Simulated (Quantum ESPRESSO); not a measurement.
**Band extrema and thermoelectric coefficients of GaBAs2 (invented, CuAu-ordered zincblende type)**

Aim: where do the bands of GaBAs2 (invented, CuAu-ordered zincblende type) have their extrema, how heavy are electrons and holes, and what Seebeck coefficient follows?

Calculated with Quantum ESPRESSO 7.5; DFT PBE, scalar-relativistic, plane waves, SSSP efficiency pseudopotentials.

Report form: the programs' logs are mostly left out.

## Step 1: The starting structure

It takes space group P-4m2 (No. 115, tetragonal). Conventional cell: a = 3.674 Å, b = 3.674 Å, c = 5.196 Å, α = 90.00°, β = 90.00°, γ = 90.00°. B has 4 As at 2.25 Å nearest. Nearest to Ga lie 4 As at 2.25 Å. Nearest to As lie 2 B at 2.25 Å and 2 Ga at 2.25 Å. Farther neighbours are not listed.

## Step 2: A first look on a coarse mesh

A coarse mesh with broad smearing shows cheaply whether there is a gap and how far the cell is from rest. The later settings follow from it.

Contents of probe.in:

```
&CONTROL
  calculation = 'scf'
  prefix      = 'x'
  outdir      = './tmp'
  pseudo_dir  = './pseudo'
  tprnfor     = .true.
  tstress     = .true.
  verbosity   = 'high'
/
&SYSTEM
  ibrav       = 0
  nat         = 4
  ntyp        = 3
  ecutwfc     = 60.0
  ecutrho     = 480.0
  occupations = 'smearing'
  smearing    = 'gaussian'
  degauss     = 0.01
/
&ELECTRONS
  conv_thr         = 1.0d-07
  mixing_beta      = 0.7
  electron_maxstep = 100
/
ATOMIC_SPECIES
 B      10.8100  B.upf
 Ga     69.7230  Ga.upf
 As     74.9216  As.upf
CELL_PARAMETERS angstrom
     3.674230000    0.000000000    0.000000000
     0.000000000    3.674230000    0.000000000
     0.000000000    0.000000000    5.196150000
ATOMIC_POSITIONS crystal
 B      0.000000000   0.000000000   0.000000000
 Ga     0.500000000   0.500000000   0.500000000
 As     0.000000000   0.500000000   0.250000000
 As     0.500000000   0.000000000   0.750000000
K_POINTS automatic
 6 6 4 0 0 0
```

Command:

```console
$ OMP_NUM_THREADS=1 mpirun -n 4 pw.x -nk 4 -in probe.in > probe.out
```

Wall time 23 s (4 MPI ranks of Arm Neoverse V1, shared host); peak memory 0.17 GiB; 90 s of CPU time.

A gap read on the k-mesh alone can miss the band edges.

Numbers from this step:

| Quantity | Value |
| --- | --- |
| free energy | -4362.6614 eV |
| energy per atom | -1090.6653 eV |
| volume per atom | 17.54 Å³ |
| pressure | 9.388 GPa |
| gap on the ground-state mesh | 0.8569 eV |

Force by atom:

| atom | x (eV/Å) | y (eV/Å) | z (eV/Å) | size |
| --- | --- | --- | --- | --- |
| B1 | 0.00 | 0.00 | 0.00 | 0.00 |
| Ga2 | 0.00 | 0.00 | 0.00 | 0.00 |
| As3 | 0.00 | 0.00 | -4.03 | 4.03 |
| As4 | 0.00 | 0.00 | 4.03 | 4.03 |

The cell starts compressed (9.4 GPa), and the mesh shows a gap of 0.86 eV.

## Step 3: Relaxation

Band edges move by tens of meV for each per cent of volume, so cell and ions are relaxed before anything is read from the bands.

Contents of relax.in:

```
&CONTROL
  calculation   = 'vc-relax'
  prefix        = 'x'
  outdir        = './tmp'
  pseudo_dir    = './pseudo'
  tprnfor       = .true.
  tstress       = .true.
  forc_conv_thr = 2.0d-05
  etot_conv_thr = 1.0d-07
  nstep         = 40
/
&SYSTEM
  ibrav       = 0
  nat         = 4
  ntyp        = 3
  ecutwfc     = 60.0
  ecutrho     = 480.0
  occupations = 'fixed'
  nbnd        = 15
/
&ELECTRONS
  conv_thr         = 1.0d-11
  mixing_beta      = 0.7
  electron_maxstep = 100
/
&IONS
/
&CELL
  press_conv_thr = 0.1
/
ATOMIC_SPECIES
 B      10.8100  B.upf
 Ga     69.7230  Ga.upf
 As     74.9216  As.upf
CELL_PARAMETERS angstrom
     3.674230000    0.000000000    0.000000000
     0.000000000    3.674230000    0.000000000
     0.000000000    0.000000000    5.196150000
ATOMIC_POSITIONS crystal
 B      0.000000000   0.000000000   0.000000000
 Ga     0.500000000   0.500000000   0.500000000
 As     0.000000000   0.500000000   0.250000000
 As     0.500000000   0.000000000   0.750000000
K_POINTS automatic
 6 6 6 0 0 0
```

Command:

```console
$ OMP_NUM_THREADS=1 mpirun -n 4 pw.x -nk 4 -in relax.in > relax.out
```

Wall time 5.5 min (4 MPI ranks); peak memory 0.19 GiB; 22 min of CPU time.

The steps of the relaxation:

| step | energy less that of the first step (eV) | largest force (eV/Å) | volume (Å³) |
| --- | --- | --- | --- |
| 1 | 0.0000 | 4.0277 | 70.15 |
| 2 | -0.6188 | 2.0603 | 73.56 |
| 3 | -0.8411 | 0.4768 | 75.17 |
| 4 | -0.8621 | 0.0387 | 74.94 |
| 5 | -0.8690 | 0.0990 | 74.41 |
| 6 | -0.8734 | 0.1064 | 73.79 |
| 7 | -0.8747 | 0.0409 | 73.63 |
| 8 | -0.8751 | 0.0035 | 73.71 |
| 9 | -0.8753 | 0.0108 | 73.83 |
| 10 | -0.8753 | 0.0033 | 73.89 |
| 11 | -0.8753 | 0.0003 | 73.89 |
| 12 | -0.8781 | 0.0010 | 73.89 |

| conventional cell, symmetrised | before | after | change |
| --- | --- | --- | --- |
| a (Å) | 3.674 | 3.694 | +0.5 % |
| b (Å) | 3.674 | 3.694 | +0.5 % |
| c (Å) | 5.196 | 5.416 | +4.2 % |
| volume (Å³/atom) | 17.54 | 18.47 | +5.3 % |

The atoms that moved most (Å, as changes of fractional coordinates times the final cell):

| atom | dx | dy | dz | length |
| --- | --- | --- | --- | --- |
| As4 | 0.000 | 0.000 | 0.205 | 0.205 |
| As3 | 0.000 | 0.000 | -0.205 | 0.205 |

This step gave:

| Quantity | Value |
| --- | --- |
| free energy | -4363.5401 eV |
| energy per atom | -1090.8850 eV |
| volume per atom | 18.47 Å³ |
| pressure | -0.04267 GPa |
| gap on the ground-state mesh | 0.4247 eV |

The relaxation ends with a largest force of 0.0010 eV/Å.

## Step 4: Ground state

The self-consistent density of the unstrained cell, on which its band runs build.

Contents of scf.in:

```
&CONTROL
  calculation = 'scf'
  prefix      = 'x'
  outdir      = './tmp'
  pseudo_dir  = './pseudo'
  tprnfor     = .true.
  tstress     = .true.
/
&SYSTEM
  ibrav       = 0
  nat         = 4
  ntyp        = 3
  ecutwfc     = 60.0
  ecutrho     = 480.0
  occupations = 'fixed'
  nbnd        = 15
/
&ELECTRONS
  conv_thr         = 1.0d-12
  mixing_beta      = 0.7
  electron_maxstep = 100
/
ATOMIC_SPECIES
 B      10.8100  B.upf
 Ga     69.7230  Ga.upf
 As     74.9216  As.upf
CELL_PARAMETERS angstrom
     3.693808353    0.000000000    0.000000000
     0.000000000    3.693808353    0.000000000
     0.000000000    0.000000000    5.415677181
ATOMIC_POSITIONS crystal
 B      0.000000000   0.000000000   0.000000000
 Ga     0.500000000   0.500000000   0.500000000
 As     0.000000000   0.500000000   0.212161112
 As     0.500000000   0.000000000   0.787838888
K_POINTS automatic
 6 6 6 0 0 0
```

Command:

```console
$ OMP_NUM_THREADS=1 mpirun -n 4 pw.x -nk 4 -in scf.in > scf.out
```

Wall time 33 s (4 MPI ranks); peak memory 0.18 GiB; 2.2 min of CPU time.

At this level the gap is 0.42 eV on the k-mesh of the self-consistent run, which can miss the band edges.

## Step 5: Bands over the whole zone

A mesh of 16×16×12 points at fixed density shows where the extrema lie and feeds the interpolation.

nscf.in, as its differences from scf.in of step 4:

```diff
@@ -1,3 +1,4 @@
 &CONTROL
-  calculation = 'scf'
+  verbosity = 'high'
+  calculation = 'nscf'
   prefix      = 'x'
@@ -5,6 +6,5 @@
   pseudo_dir  = './pseudo'
-  tprnfor     = .true.
-  tstress     = .true.
 /
 &SYSTEM
+  nbnd = 23
   ibrav       = 0
@@ -15,5 +15,6 @@
   occupations = 'fixed'
-  nbnd        = 15
 /
 &ELECTRONS
+  diago_full_acc = .true.
+  diago_thr_init = 1.0d-9
   conv_thr         = 1.0d-12
@@ -36,2 +37,2 @@
 K_POINTS automatic
- 6 6 6 0 0 0
+ 16 16 12 0 0 0
```

Command:

```console
$ OMP_NUM_THREADS=1 mpirun -n 4 pw.x -nk 4 -in nscf.in > nscf.out
```

The job ended after 5.8 min (4 MPI ranks; peak memory 0.13 GiB; 23 min of CPU time).

This step gave:

| Property | Result |
| --- | --- |
| gap on the band mesh | 0.4246 eV |

## Step 6: Bands along a path

Eigenvalues along a path through the zone show the dispersion between the points of the mesh.

A path through the symmetry points, for the eye.

bands.in, as its differences from nscf.in of step 5:

```diff
@@ -2,3 +2,3 @@
   verbosity = 'high'
-  calculation = 'nscf'
+  calculation = 'bands'
   prefix      = 'x'
@@ -36,3 +36,12 @@
  As     0.500000000   0.000000000   0.787838888
-K_POINTS automatic
- 16 16 12 0 0 0
+K_POINTS crystal
+ 75
+   0.000000000  0.000000000  0.000000000 1
+   0.000000000  0.062500000  0.000000000 1
+   0.000000000  0.125000000  0.000000000 1
+   0.000000000  0.187500000  0.000000000 1
+   0.000000000  0.250000000  0.000000000 1
+   0.000000000  0.312500000  0.000000000 1
+   0.000000000  0.375000000  0.000000000 1
+   0.000000000  0.437500000  0.000000000 1
+      [... 67 more points cut here ...]
```

Command:

```console
$ OMP_NUM_THREADS=1 mpirun -n 4 pw.x -nk 4 -in bands.in > bands.out
```

Run time: 75 s. Hardware: 4 MPI ranks; peak memory 0.13 GiB; 5 min of CPU time.

Electronic bands along the path, in eV, zero at the Fermi or highest occupied level of the dense run; v1 is the highest filled band, c1 the lowest empty one:

| point | v4 | v3 | v2 | v1 | c1 | c2 | c3 | c4 |
| --- | --- | --- | --- | --- | --- | --- | --- | --- |
| Γ | -3.80 | -0.59 | 0.00 | 0.00 | 0.64 | 0.69 | 1.92 | 3.02 |
| halfway | -3.39 | -3.33 | -2.05 | -0.31 | 1.04 | 2.90 | 3.55 | 3.60 |
| X | -4.90 | -4.05 | -2.76 | -0.90 | 1.67 | 3.76 | 4.45 | 4.58 |
| halfway | -4.41 | -4.07 | -3.77 | -2.68 | 1.77 | 2.15 | 2.81 | 3.69 |
| M | -4.02 | -3.66 | -3.66 | -3.15 | 0.42 | 0.97 | 0.97 | 1.63 |
| halfway | -4.73 | -4.01 | -2.51 | -2.09 | 1.35 | 2.73 | 4.23 | 4.85 |
| Γ | -3.80 | -0.59 | 0.00 | 0.00 | 0.64 | 0.69 | 1.92 | 3.02 |
| halfway | -3.63 | -2.33 | -0.71 | -0.71 | 0.69 | 1.28 | 2.90 | 3.50 |
| Z | -3.40 | -3.40 | -1.31 | -1.31 | 0.80 | 1.38 | 3.45 | 4.12 |
| halfway | -3.10 | -2.80 | -2.22 | -1.03 | 1.43 | 2.92 | 3.44 | 3.57 |
| R | -2.72 | -1.88 | -1.86 | -0.75 | 0.59 | 1.11 | 3.29 | 4.24 |
| halfway | -4.65 | -3.62 | -2.73 | -2.73 | 2.51 | 2.77 | 3.69 | 3.77 |
| A | -4.75 | -4.56 | -4.39 | -4.39 | 4.34 | 4.34 | 4.55 | 4.55 |
| halfway | -4.32 | -4.27 | -2.23 | -1.50 | 2.09 | 2.52 | 4.58 | 4.62 |
| Z | -3.40 | -3.40 | -1.31 | -1.31 | 0.80 | 1.38 | 3.45 | 4.12 |
| jump to X | -4.90 | -4.05 | -2.76 | -0.90 | 1.67 | 3.76 | 4.45 | 4.58 |
| halfway | -3.33 | -3.03 | -2.74 | -0.83 | 1.35 | 2.63 | 3.62 | 4.30 |
| R | -2.72 | -1.88 | -1.86 | -0.75 | 0.59 | 1.11 | 3.29 | 4.24 |
| jump to M | -4.02 | -3.66 | -3.66 | -3.15 | 0.42 | 0.97 | 0.97 | 1.63 |
| halfway | -4.30 | -4.06 | -4.06 | -4.02 | 1.97 | 2.14 | 2.14 | 2.57 |
| A | -4.75 | -4.56 | -4.39 | -4.39 | 4.34 | 4.34 | 4.55 | 4.55 |

The path shows an indirect gap of 0.42 eV (valence top at Γ, conduction bottom at M). The least direct gap is 0.64 eV.

## Step 7: Curvature at the band edges

Central differences along 13 directions give the curvature at each extremum. Two step lengths are used, which the caption names.

bands.in, as its differences from that of step 6:

```diff
@@ -37,11 +37,11 @@
 K_POINTS crystal
- 75
-   0.000000000  0.000000000  0.000000000 1
-   0.000000000  0.062500000  0.000000000 1
-   0.000000000  0.125000000  0.000000000 1
-   0.000000000  0.187500000  0.000000000 1
-   0.000000000  0.250000000  0.000000000 1
-   0.000000000  0.312500000  0.000000000 1
-   0.000000000  0.375000000  0.000000000 1
-   0.000000000  0.437500000  0.000000000 1
-      [... 67 more points cut here ...]
+ 212
+  -0.500000000 -0.500000000  0.000000000 1
+  -0.476484486 -0.500000000  0.000000000 1
+  -0.500000000 -0.476484486  0.000000000 1
+  -0.500000000 -0.500000000  0.034477272 1
+  -0.483372020 -0.483372020  0.000000000 1
+  -0.483372020 -0.516627980  0.000000000 1
+  -0.483372020 -0.500000000  0.024379113 1
+  -0.483372020 -0.500000000 -0.024379113 1
+      [... 204 more points cut here ...]
```

Wall time 3.4 min (4 MPI ranks); peak memory 0.13 GiB.

This step gave:

```
gap                             : 0.4246 eV
least direct gap at the extrema : 0.639 eV
```

Principal masses from central differences at 0.008 and 0.03 1/Å; none where several bands meet, where no mass tensor could be fitted or where the gap at the point is too small for a parabola; 0.04 and 0.08 1/Å away from Γ, extrapolated to zero step, since the plane-wave count jumps with k. Band extrema:

| band | point | k1 | k2 | k3 | valleys in the zone | degeneracy | E - E_VBM (eV) | direct gap there (eV) | m1 (m_e) | m2 (m_e) | m3 (m_e) | DOS mass of one valley (m_e) | conductivity mass (m_e) | non-parabolicity (1/eV) |
| --- | --- | --- | --- | --- | --- | --- | --- | --- | --- | --- | --- | --- | --- | --- |
| conduction | M | -0.5 | -0.5 | 0 | 1 | 1 | 0.4246 | 3.576 | 0.161 | 0.331 | 0.331 | 0.26 | 0.245 | - |
| conduction | R | 0 | -0.5 | -0.5 | 2 | 1 | 0.5885 | 1.341 | 0.15 | 0.219 | 0.464 | 0.248 | 0.224 | - |
| conduction | Γ | 0 | 0 | 0 | 1 | 1 | 0.639 | 0.639 | 0.122 | 0.122 | 0.15 | 0.131 | 0.13 | - |
| valence | Γ | 0 | 0 | 0 | 1 | 2 | 0 | 0.639 | - | - | - | - | - | - |

Cartesian directions of the cell. Directional masses, by row:

| band | point | branch from the edge | offset from the edge (eV) | m along 100 (m_e) | m along 010 (m_e) | m along 001 (m_e) | m along 110 (m_e) | m along 101 (m_e) | m along 011 (m_e) | m along 111 (m_e) |
| --- | --- | --- | --- | --- | --- | --- | --- | --- | --- | --- |
| conduction | M | 1 | 0 | 0.33 | 0.33 | 0.161 | 0.33 | 0.217 | 0.217 | 0.245 |
| conduction | R | 1 | 0 | 0.15 | 0.458 | 0.217 | 0.226 | 0.178 | 0.299 | 0.224 |
| conduction | Γ | 1 | 0 | 0.123 | 0.123 | 0.15 | 0.121 | 0.135 | 0.135 | 0.13 |
| conduction | Γ | 2 | 0.0561 | 0.348 | 0.348 | - | 0.358 | 0.615 | 0.615 | 0.567 |
| valence | Γ | 1 | 0 | 2.41 | 2.41 | 0.302 | 0.257 | 0.537 | 0.537 | 0.27 |
| valence | Γ | 2 | 0 | 0.0595 | 0.0595 | 0.302 | 0.075 | 0.0996 | 0.0996 | 0.1 |

The band alignment (eV, zero at the valence-band maximum):

|  | energy (eV) |
| --- | --- |
| conduction M | 0.42 |
| conduction R | 0.59 |
| conduction Γ | 0.64 |
| conduction Γ | 0.69 |
| valence Γ | 0.00 |
| valence Γ | 0.00 |

The refined gap is 0.425 eV, within a few meV of the value on the ground-state mesh.

(Part 1 of 2 ends here.)

[Launcher and loader lines and one remark on files are left out of these logs.]

[Logs are printed without paths, hosts, clocks, repeated set-up lines and the standing remarks that a program may print on its own settings, such as how far it seeks lower states.]

[Hosts, paths, dates, database ids (printed as entryN), source tags and the programs' standing remarks are cut or masked in the printed files.]
